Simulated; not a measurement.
# Simulated STM of 2 layers of PbS on Ag(100)

Aim: Tersoff-Hamann images and vacuum spectra of 2 layers of PbS on Ag(100).

Method: plane-wave DFT, PBE-D3(BJ), built-in PAW, in the first sound run; inputs show where later runs differ.

## (1) The structure

The cell holds 12 atoms: 8 Ag, 2 S and 2 Pb. Its edges and angles: a = 4.200 Å, b = 4.200 Å, c = 28.705 Å, α = 90.0°, β = 90.0°, γ = 90.0°. Vacuum lies along c.

Coordinates:

```cif
data_structure
_symmetry_space_group_name_H-M 'P 1'
_symmetry_Int_Tables_number 1
_cell_length_a 4.2002
_cell_length_b 4.2002
_cell_length_c 28.7050
_cell_angle_alpha 90.000
_cell_angle_beta 90.000
_cell_angle_gamma 90.000
_cell_volume 506.41
loop_
_atom_site_label
_atom_site_type_symbol
_atom_site_fract_x
_atom_site_fract_y
_atom_site_fract_z
_atom_site_occupancy
Ag1 Ag 0.00000 0.50000 0.29612 1
Ag2 Ag 0.50000 0.00000 0.29612 1
Ag3 Ag 0.00000 0.00000 0.36736 1
Ag4 Ag 0.50000 0.50000 0.36736 1
Ag5 Ag 0.00000 0.50000 0.43860 1
Ag6 Ag 0.50000 0.00000 0.43860 1
Ag7 Ag 0.00000 0.00000 0.50984 1
Ag8 Ag 0.50000 0.50000 0.50984 1
S9 S 0.50000 0.50000 0.60042 1
Pb10 Pb 0.00000 0.00000 0.60042 1
S11 S 0.00000 0.00000 0.70388 1
Pb12 Pb 0.50000 0.50000 0.70388 1
```

## (2) Relaxation

The structure is relaxed first, because levels and dipoles at a surface follow the positions of the outer atoms.

input.yaml reads:

```yaml
crystal:
  lattice:
    - [4.20021428, 0.0, 0.0]
    - [0.0, 4.20021428, 0.0]
    - [0.0, 0.0, 28.705]
  atoms:
    - { symbol: Ag, position: [0.0, 0.5, 0.2961156593] }
    - { symbol: Ag, position: [0.5, 0.0, 0.2961156593] }
    - { symbol: Ag, position: [0.0, 0.0, 0.3673576032] }
    - { symbol: Ag, position: [0.5, 0.5, 0.3673576032] }
    - { symbol: Ag, position: [0.0, 0.5, 0.4385995471] }
    - { symbol: Ag, position: [0.5, 0.0, 0.4385995471] }
    - { symbol: Ag, position: [0.0, 0.0, 0.509841491] }
    - { symbol: Ag, position: [0.5, 0.5, 0.509841491] }
    - { symbol: S, position: [0.5, 0.5, 0.6004180456] }
    - { symbol: Pb, position: [0.0, 0.0, 0.6004180456] }
    - { symbol: S, position: [0.0, 0.0, 0.7038843407] }
    - { symbol: Pb, position: [0.5, 0.5, 0.7038843407] }
kpoints:
  mp_grid: { grid: [7, 7, 1] }
hamiltonian:
  xc: pbe
  dispersion: d3bj
scf:
  occupations: { method: fermi_dirac, width: 0.1 }
  convergence: { dr2_threshold: 1.0e-08 }
efield:
  axis: 3
  dipole_correction: true
  ramp_position: 0.97
  ramp_width: 0.06
relax:
  f_tol: 0.015
  max_steps: 90
  constraints: [{ sites: [0, 1, 2, 3] }]
output:
  write_potential: true
  write_density: true
  volumetric_format: npy
```

Command:

```console
> dft run input.yaml --threads 4 --pin off --max-ram 12288MiB --backend cpu --events-out ev --progress --plain --runs-dir out
```

Numbers of over 12 decimals in the logs are rounded to 6 here.

Output:

```text
Engine: dft, aarch64-unknown-linux-gnu
Pseudopotentials: kind: paw
Pseudopotential: Ag, paw, valence charge 19, recommended cutoff 420 eV (normal), Ag.paw
Pseudopotential: S, paw, valence charge 6, recommended cutoff 420 eV (normal), S.paw
Pseudopotential: Pb, paw, valence charge 14, recommended cutoff 420 eV (normal), Pb.paw
Functional definition: PBE
  parameter kappa = 0.804
  parameter beta = 0.066725
  exchange = pbe_x(kappa = kappa, mu = beta*pi^2/3)
  correlation = pbe_c(beta = beta)
Crystal: 12 atoms, lattice volume = 506.408 Å³
Basis set: ecut = 420 eV, 9739 PW (Γ), exchange–correlation on 60×60×384 points (8 copies of the dense FFT grid, shifted against one another)
Bands: 116, of which v1, the nominal top of the filled ones, is band 96 counted from 1 (95 counted from 0)
Symmetry: 8 space group operations
Space group: P4mm (ITA 99), of the structure as read, at distance tolerance 8.0e-5 Å
k-points: 10 of 49
Non-local potential: Ag, projectors of the file, l = 0: 3, l = 1: 2, l = 2: 2, l = 3: 1
Non-local potential: S, projectors of the file, l = 0: 2, l = 1: 2, l = 2: 2
Non-local potential: Pb, projectors of the file, l = 0: 2, l = 1: 2, l = 2: 2, l = 3: 2
PAW form: soft (Blöchl's): semilocal exchange-correlation on the pseudo side does not see the compensation charge
PAW one-centre angular grid: Ag, 590 points (default); XC on 64 Gauss nodes
PAW one-centre angular grid: S, 110 points (default); XC on 64 Gauss nodes
PAW one-centre angular grid: Pb, 590 points (default); XC on 64 Gauss nodes
Initial density: superposition of atomic densities (neutral atoms: chi_scale 0, normalization atom), corrected by the library's trained network
Initial wavefunctions: pseudopotential atomic-orbital guess
Functional: x = pbe(κ = 0.804, μ = 0.219515), c = pbe(β = 0.066725)
SCF iter   1: F=—  HF=-86346.467139 eV  |F-HF|=—  |Δ(HF+E_count)|=         —  Δρ=1.27e-3  dr2=1.28e-1  ethr=1.77e-3  p=0.032 e·Å  D=1.13e-2 V/Å  ΔV_dip=-0.32 eV  dr2_dipole=3.88e-3  V_vac-E_F(+/−)=3.79/4.11 eV  ⟨swp⟩=7.3  Hψ=4844  notcnv=0  defer=35
efield: sawtooth ramp at fractional position 0.9700 (set: `efield.ramp_position`, or a place that a band, a saddle search or an elastic batch's reference lends), width 0.0600; the density the first Hamiltonian is built on has a dipole p = 0.032 e·Å; the dipole correction subtracts the counter field D = 1.13e-2 V/Å, which shifts the + side's vacuum level by -0.32 eV against the − side's; the planar-averaged density in the ramp window peaks in size at 7.4e-6 e/Å³
preconditioner: auto → LDOS  [insulator: Δε(μ)=0.282 eV  Ē_g=10.316 eV  σ=0.100 eV  W_gap=0.60  n_scr=124 (ndim 8)  ℏωp=18.7 eV  f_vac=0.479  D(μ)=1.78/eV (n_scr^D=6)  ε∞_Penn≈4.3  β→1.0]
SCF iter   2: F=—  HF=-86346.479061 eV  |F-HF|=—  |Δ(HF+E_count)|=   1.19e-2  Δρ=1.46e-3  dr2=9.97e-2  ethr=6.66e-5  p=0.033 e·Å  D=1.19e-2 V/Å  ΔV_dip=-0.34 eV  dr2_dipole=3.34e-6  V_vac-E_F(+/−)=3.89/4.24 eV  ⟨swp⟩=2.4  Hψ=2102  notcnv=0  defer=62
SCF iter   3: F=—  HF=-86346.470007 eV  |F-HF|=—  |Δ(HF+E_count)|=   9.05e-3  Δρ=2.64e-4  dr2=5.30e-4  ethr=5.19e-5  p=0.039 e·Å  D=1.39e-2 V/Å  ΔV_dip=-0.40 eV  dr2_dipole=2.51e-5  V_vac-E_F(+/−)=3.81/4.21 eV  ⟨swp⟩=2.0  Hψ=1238  notcnv=0  defer=62
SCF iter   4: F=—  HF=-86346.470005 eV  |F-HF|=—  |Δ(HF+E_count)|=   1.80e-6  Δρ=1.11e-4  dr2=8.91e-5  ethr=2.76e-7  p=0.038 e·Å  D=1.35e-2 V/Å  ΔV_dip=-0.39 eV  dr2_dipole=2.96e-5  V_vac-E_F(+/−)=3.81/4.20 eV  ⟨swp⟩=2.4  Hψ=1760  notcnv=0  defer=62
SCF iter   5: F=—  HF=-86346.470281 eV  |F-HF|=—  |Δ(HF+E_count)|=   2.76e-4  Δρ=3.95e-5  dr2=1.36e-5  ethr=4.64e-8  p=0.039 e·Å  D=1.38e-2 V/Å  ΔV_dip=-0.40 eV  dr2_dipole=1.70e-6  V_vac-E_F(+/−)=3.81/4.20 eV  ⟨swp⟩=2.0  Hψ=1728  notcnv=0  defer=62
SCF iter   6: F=—  HF=-86346.470377 eV  |F-HF|=—  |Δ(HF+E_count)|=   9.61e-5  Δρ=1.29e-5  dr2=8.02e-7  ethr=7.08e-9  p=0.039 e·Å  D=1.39e-2 V/Å  ΔV_dip=-0.40 eV  dr2_dipole=2.93e-9  V_vac-E_F(+/−)=3.81/4.21 eV  ⟨swp⟩=2.0  Hψ=1798  notcnv=0  defer=60
SCF iter   7: F=—  HF=-86346.470378 eV  |F-HF|=—  |Δ(HF+E_count)|=   3.84e-7  Δρ=4.28e-6  dr2=8.29e-8  ethr=4.18e-10  p=0.039 e·Å  D=1.39e-2 V/Å  ΔV_dip=-0.40 eV  dr2_dipole=5.84e-12  V_vac-E_F(+/−)=3.81/4.21 eV  ⟨swp⟩=2.2  Hψ=1722  notcnv=0  defer=60
SCF iter   8: F=—  HF=-86346.470378 eV  |F-HF|=—  |Δ(HF+E_count)|=   9.17e-8  Δρ=2.27e-6  dr2=2.66e-8  ethr=5.21e-12  p=0.039 e·Å  D=1.39e-2 V/Å  ΔV_dip=-0.40 eV  dr2_dipole=4.19e-11  V_vac-E_F(+/−)=3.81/4.21 eV  ⟨swp⟩=9.6  Hψ=7837  notcnv=0
SCF iter   9: F=-86346.470378 eV  HF=-86346.470378 eV  |F-HF|=1.50e-9  |Δ(HF+E_count)|=   1.94e-8  Δρ=5.82e-7  dr2=2.57e-9  ethr=5.21e-12  p=0.039 e·Å  D=1.39e-2 V/Å  ΔV_dip=-0.40 eV  dr2_dipole=1.03e-11  V_vac-E_F(+/−)=3.81/4.21 eV  ⟨swp⟩=8.9  Hψ=7618  notcnv=0
SCF 1 converged in 9 iterations: F = -86346.470378 eV  dr2 = 2.57e-9
  greatest PAW one-centre occupation: 1.000 electrons in one spin orbital (limit 2), on the Ag atom at site 5 (counted from 0), in its partial waves of l = 0
relax step   1: F+E_penalty+E_count = -86346.47037792 eV  Δ(F+E_penalty+E_count) = +0.000e0 eV  max|allowed force component| = 1.816e0 eV/Å  Δτ_max = 0.0000 Å  (9 SCF iters, accepted)
Initial density: handed on by an earlier stage of this run
Initial wavefunctions: those handed on with the density
iter 1 solved again at ethr=3.59e-5 eV; its pass at ethr=3.10e-3 eV (dr2=6.89e-2 eV) is discarded
SCF iter   1: F=—  HF=-86346.772023 eV  |F-HF|=—  |Δ(HF+E_count)|=         —  Δρ=2.58e-3  dr2=7.33e-2  ethr=3.59e-5  p=0.039 e·Å  D=1.39e-2 V/Å  ΔV_dip=-0.40 eV  dr2_dipole=2.27e-2  V_vac-E_F(+/−)=3.79/4.19 eV  ⟨swp⟩=1.5  Hψ=4602  notcnv=0  defer=68
efield: sawtooth ramp at fractional position 0.9700 (set: `efield.ramp_position`, or a place that a band, a saddle search or an elastic batch's reference lends), width 0.0600; the density the first Hamiltonian is built on has a dipole p = 0.039 e·Å; the dipole correction subtracts the counter field D = 1.39e-2 V/Å, which shifts the + side's vacuum level by -0.40 eV against the − side's; the planar-averaged density in the ramp window peaks in size at 1.4e-7 e/Å³
preconditioner: auto → LDOS  [insulator: Δε(μ)=0.300 eV  Ē_g=10.362 eV  σ=0.100 eV  W_gap=0.63  n_scr=124 (ndim 8)  ℏωp=18.7 eV  f_vac=0.483  D(μ)=1.85/eV (n_scr^D=6)  ε∞_Penn≈4.2  β→1.0]
SCF iter   2: F=—  HF=-86346.776564 eV  |F-HF|=—  |Δ(HF+E_count)|=   4.54e-3  Δρ=2.30e-3  dr2=7.08e-2  ethr=3.59e-5  p=0.068 e·Å  D=2.44e-2 V/Å  ΔV_dip=-0.70 eV  dr2_dipole=4.24e-3  V_vac-E_F(+/−)=3.51/4.21 eV  ⟨swp⟩=2.1  Hψ=1907  notcnv=0  defer=68
[...]
SCF iter   7: F=—  HF=-86346.786856 eV  |F-HF|=—  |Δ(HF+E_count)|=   6.74e-5  Δρ=6.07e-6  dr2=4.49e-7  ethr=3.15e-9  p=0.057 e·Å  D=2.05e-2 V/Å  ΔV_dip=-0.59 eV  dr2_dipole=3.90e-8  V_vac-E_F(+/−)=3.62/4.21 eV  ⟨swp⟩=2.0  Hψ=1989  notcnv=0  defer=64
SCF iter   8: F=—  HF=-86346.786857 eV  |F-HF|=—  |Δ(HF+E_count)|=   1.15e-7  Δρ=2.49e-6  dr2=3.33e-8  ethr=2.34e-10  p=0.057 e·Å  D=2.05e-2 V/Å  ΔV_dip=-0.59 eV  dr2_dipole=2.13e-9  V_vac-E_F(+/−)=3.62/4.21 eV  ⟨swp⟩=2.0  Hψ=1691  notcnv=0  defer=64
SCF iter   9: F=-86346.786857 eV  HF=-86346.786857 eV  |F-HF|=1.66e-9  |Δ(HF+E_count)|=   4.20e-8  Δρ=7.44e-7  dr2=4.76e-9  ethr=5.21e-12  p=0.057 e·Å  D=2.05e-2 V/Å  ΔV_dip=-0.59 eV  dr2_dipole=2.30e-10  V_vac-E_F(+/−)=3.62/4.21 eV  ⟨swp⟩=8.9  Hψ=7687  notcnv=0
SCF 3 converged in 9 iterations: F = -86346.786857 eV  dr2 = 4.76e-9
relax step   3: F+E_penalty+E_count = -86346.78685663 eV  Δ(F+E_penalty+E_count) = -2.463e-2 eV  max|allowed force component| = 9.400e-2 eV/Å  Δτ_max = 0.1788 Å  (9 SCF iters, accepted)
[...]
relax step   4: F+E_penalty+E_count = -86346.79001158 eV  Δ(F+E_penalty+E_count) = -3.155e-3 eV  max|allowed force component| = 2.226e-2 eV/Å  Δτ_max = 0.0268 Å  (8 SCF iters, accepted)
SCF iter   1: F=—  HF=-86346.789769 eV  |F-HF|=—  |Δ(HF+E_count)|=         —  Δρ=1.49e-4  dr2=4.01e-4  ethr=7.90e-7  p=0.058 e·Å  D=2.07e-2 V/Å  ΔV_dip=-0.59 eV  dr2_dipole=1.65e-4  V_vac-E_F(+/−)=3.62/4.21 eV  ⟨swp⟩=3.2  Hψ=2464  notcnv=0  defer=80
efield: sawtooth ramp at fractional position 0.9700 (set: `efield.ramp_position`, or a place that a band, a saddle search or an elastic batch's reference lends), width 0.0600; the density the first Hamiltonian is built on has a dipole p = 0.058 e·Å; the dipole correction subtracts the counter field D = 2.07e-2 V/Å, which shifts the + side's vacuum level by -0.59 eV against the − side's; the planar-averaged density in the ramp window peaks in size at 1.9e-7 e/Å³
preconditioner: auto → LDOS  [insulator: Δε(μ)=0.280 eV  Ē_g=10.365 eV  σ=0.100 eV  W_gap=0.60  n_scr=124 (ndim 8)  ℏωp=18.7 eV  f_vac=0.486  D(μ)=2.05/eV (n_scr^D=6)  ε∞_Penn≈4.2  β→1.0]
SCF iter   2: F=—  HF=-86346.789811 eV  |F-HF|=—  |Δ(HF+E_count)|=   4.19e-5  Δρ=1.14e-4  dr2=2.66e-4  ethr=2.09e-7  p=0.056 e·Å  D=2.01e-2 V/Å  ΔV_dip=-0.58 eV  dr2_dipole=1.66e-5  V_vac-E_F(+/−)=3.63/4.21 eV  ⟨swp⟩=2.2  Hψ=1893  notcnv=0  defer=77
SCF iter   3: F=—  HF=-86346.789762 eV  |F-HF|=—  |Δ(HF+E_count)|=   4.89e-5  Δρ=4.02e-5  dr2=2.82e-5  ethr=1.39e-7  p=0.057 e·Å  D=2.04e-2 V/Å  ΔV_dip=-0.59 eV  dr2_dipole=4.93e-6  V_vac-E_F(+/−)=3.62/4.21 eV  ⟨swp⟩=2.0  Hψ=1621  notcnv=0  defer=77
SCF iter   4: F=—  HF=-86346.790027 eV  |F-HF|=—  |Δ(HF+E_count)|=   2.65e-4  Δρ=1.23e-5  dr2=1.28e-6  ethr=1.47e-8  p=0.057 e·Å  D=2.04e-2 V/Å  ΔV_dip=-0.58 eV  dr2_dipole=5.64e-8  V_vac-E_F(+/−)=3.62/4.21 eV  ⟨swp⟩=2.0  Hψ=1550  notcnv=0  defer=77
SCF iter   5: F=—  HF=-86346.790134 eV  |F-HF|=—  |Δ(HF+E_count)|=   1.07e-4  Δρ=2.33e-6  dr2=2.55e-8  ethr=6.65e-10  p=0.057 e·Å  D=2.04e-2 V/Å  ΔV_dip=-0.58 eV  dr2_dipole=6.61e-10  V_vac-E_F(+/−)=3.62/4.21 eV  ⟨swp⟩=2.0  Hψ=1828  notcnv=0  defer=77
SCF iter   6: F=-86346.790134 eV  HF=-86346.790134 eV  |F-HF|=1.63e-8  |Δ(HF+E_count)|=   3.63e-8  Δρ=1.07e-6  dr2=5.69e-9  ethr=5.21e-12  p=0.057 e·Å  D=2.04e-2 V/Å  ΔV_dip=-0.58 eV  dr2_dipole=1.41e-10  V_vac-E_F(+/−)=3.62/4.21 eV  ⟨swp⟩=9.3  Hψ=7667  notcnv=0
SCF 5 converged in 6 iterations: F = -86346.790134 eV  dr2 = 5.69e-9
relax step   5: F+E_penalty+E_count = -86346.79013363 eV  Δ(F+E_penalty+E_count) = -1.221e-4 eV  max|allowed force component| = 5.604e-3 eV/Å  Δτ_max = 0.0089 Å  (6 SCF iters, accepted)
NSCF: frozen V_eff on 10 k-points
the band table was solved once a step of the walk had ended and its energy, with any forces and stress, was formed, with the checks that follow a solve (5999 applications of the Hamiltonian). They found nothing against the state; the energy, forces and stress were not computed again (output.eigenvalues in the input reference)
WARN: The input density's exchange-correlation potential varies sharply where the density is thin. Do not read a vacuum level from v_tot or v_xc, or from such a field of the output density. On a cell that repeats whose density bears no net charge and no dipole along the vacuum's axis use v_es (v_loc + v_h of the components); under efield.dipole_correction with no amplitude use v_es + v_field, which holds any external [...]
SCF converged after 6 iterations
Free energy (F): -86346.790134 eV
Harris-Foulkes:  -86346.790134 eV  (|F-HF|=1.63e-8)
Internal energy: -86346.718850 eV  (E = F + TS)
E sigma→0 (E₀):  -86346.754492 eV
Entropy (-TS):   -0.071284 eV (-5.940 meV/atom)
Fermi energy:    4.424725 eV
Dipole field:    D = 0.020354 V/Å  (p = 0.056964 e·Å, saw-weighted, corrected)
Work function:   Φ+ = 3.6248 eV   Φ− = 4.2091 eV
Levels:          The Fermi level and band energies are counted from a zero that moves with the ramp; work functions are not
--- Per-component energies (eV) ---
  E_band       = -4098.637811
  E_kinetic    = 5004.717493
  E_local      = -327947.483799  (includes V_loc(G=0)·N_el)
  E_nonlocal   = 1399.850502
  E_hartree    = 161862.149426
  E_xc         = -2111.632201
  E_vxc        = -2314.140012  (∫ρ·V_xc dr)
  E_paw        = -53227.707583  (= ΣΔE_a)
  E_vpaw       = -3971.208211  (= ΣTr[D̂ρ^β])
  E_aug_tail   = 0.002633  (compensation charges beyond the density's cutoff)
  E_efield     = 0.000580  (sawtooth field / dipole correction)
  E_vefield    = 5.310061  (∫n·V_field dr)
  E_ewald      = 128678.268962
  E_disp       = -4.884863  (pairwise vdW)
  E_smearing   = -0.071284  (= −TS)
  E_closure    = -0.000000  (closes the sum)
  Σ components = -86346.790134   (vs F -86346.790134, Δ=0.00e0)
--- Forces (eV/Å), atoms counted from 1 ---
  atom   1  Ag    -0.00000000     0.00000000     0.26889872
  atom   2  Ag     0.00000000     0.00000000     0.26889872
  atom   3  Ag     0.00000000     0.00000000    -0.27838335
  atom   4  Ag    -0.00000000     0.00000000    -0.26211582
  atom   5  Ag     0.00000000     0.00000000     0.00296085
  atom   6  Ag    -0.00000000     0.00000000     0.00296085
  atom   7  Ag    -0.00000000     0.00000000    -0.00028708
  atom   8  Ag    -0.00000000     0.00000000     0.00290379
  atom   9  S     -0.00000000     0.00000000    -0.00404886
  atom  10  Pb     0.00000000     0.00000000     0.00335010
  atom  11  S      0.00000000     0.00000000    -0.00560371
  atom  12  Pb     0.00000000     0.00000000     0.00042605
  max |Σ_I F_I| component: 3.97e-5 eV/Å
--- Band table (eV; the first three rows and the last of 10) ---
  k-point 0: bands = [... 92 lower, 1.8681, 2.2831, 2.9924, 4.6340, 5.7977, 6.5213, 6.5213, 7.3353, ... 16 higher]
  k-point 1: bands = [... 92 lower, 2.1877, 2.5737, 3.0130, 4.7665, 5.3269, 6.0380, 6.8448, 6.9463, ... 16 higher]
  k-point 2: bands = [... 92 lower, 2.7014, 2.9131, 3.3471, 3.5310, 4.9609, 5.3246, 6.0438, 6.6644, ... 16 higher]
  k-point 9: bands = [... 92 lower, 2.5883, 3.3318, 3.8709, 3.9331, 4.6216, 4.7660, 4.9514, 5.3074, ... 16 higher]
--- Relaxed structure (5 steps of the walk, 5 accepted, 0 SCFs on fresh bases) ---
  F+E_penalty+E_count = -86346.79013363 eV   max|allowed force component| = 5.604e-3 eV/Å
  atoms:
    - { symbol: Ag, position: [0.0, 0.5, 0.2961156593] }
    - { symbol: Ag, position: [0.5, 0.0, 0.2961156593] }
    - { symbol: Ag, position: [0.0, 0.0, 0.3673576032] }
    - { symbol: Ag, position: [0.5, 0.5, 0.3673576032] }
    - { symbol: Ag, position: [0, 0.5, 0.435988] }
    - { symbol: Ag, position: [0.5, 0.0, 0.435988] }
    - { symbol: Ag, position: [0, 0.0, 0.500456] }
    - { symbol: Ag, position: [0.5, 0.5, 0.508024] }
    - { symbol: S, position: [0.5, 0.5, 0.602508] }
    - { symbol: Pb, position: [0, 0.0, 0.600045] }
    - { symbol: S, position: [0, 0.0, 0.695797] }
    - { symbol: Pb, position: [0.5, 0.5, 0.698753] }
```

It took 2.4 min on 4 threads of Arm Neoverse N1, shared host; peak memory 1.6 GiB.

The steps of the relaxation:

| step | energy less that of the first step (eV) | largest force component (eV/Å) |
| --- | --- | --- |
| 1 | 0.0000 | 1.8157 |
| 2 | -0.2919 | 0.2865 |
| 3 | -0.3165 | 0.0940 |
| 4 | -0.3196 | 0.0223 |
| 5 | -0.3198 | 0.0056 |

The run keeps the 8 symmetry operations that it works with, so distortions that break them were not tested.

The atoms that moved most (Å):

| atom | dx | dy | dz | length |
| --- | --- | --- | --- | --- |
| Ag7 | 0.000 | 0.000 | -0.269 | 0.269 |
| S11 | 0.000 | 0.000 | -0.232 | 0.232 |
| Pb12 | 0.000 | 0.000 | -0.147 | 0.147 |
| Ag5 | 0.000 | 0.000 | -0.075 | 0.075 |
| Ag6 | 0.000 | 0.000 | -0.075 | 0.075 |
| S9 | 0.000 | 0.000 | 0.060 | 0.060 |
| Ag8 | 0.000 | 0.000 | -0.052 | 0.052 |
| Pb10 | 0.000 | 0.000 | -0.011 | 0.011 |

This step gave:

```yaml
energy_at_zero_smearing: -86346.7545 eV
work_function_upper_face: 3.625 eV
work_function_lower_face: 4.209 eV
dipole_along_the_normal: 0.05696 e·Å
step_between_the_vacuum_levels: -0.5843 eV
```

The relaxation took 5 steps and lowered the energy by 0.32 eV; the largest force on the free atoms ends at 0.0056 eV/Å.

The work function of the upper face is 3.62 eV.

[end of part 1 of 3]

[Logs are printed without paths, hosts, clocks, repeated set-up lines and the standing remarks that a program may print on its own settings, such as how far it seeks lower states.]

[Hosts, paths, dates, database ids (printed as entryN), source tags and the programs' standing remarks are cut or masked in the printed files.]
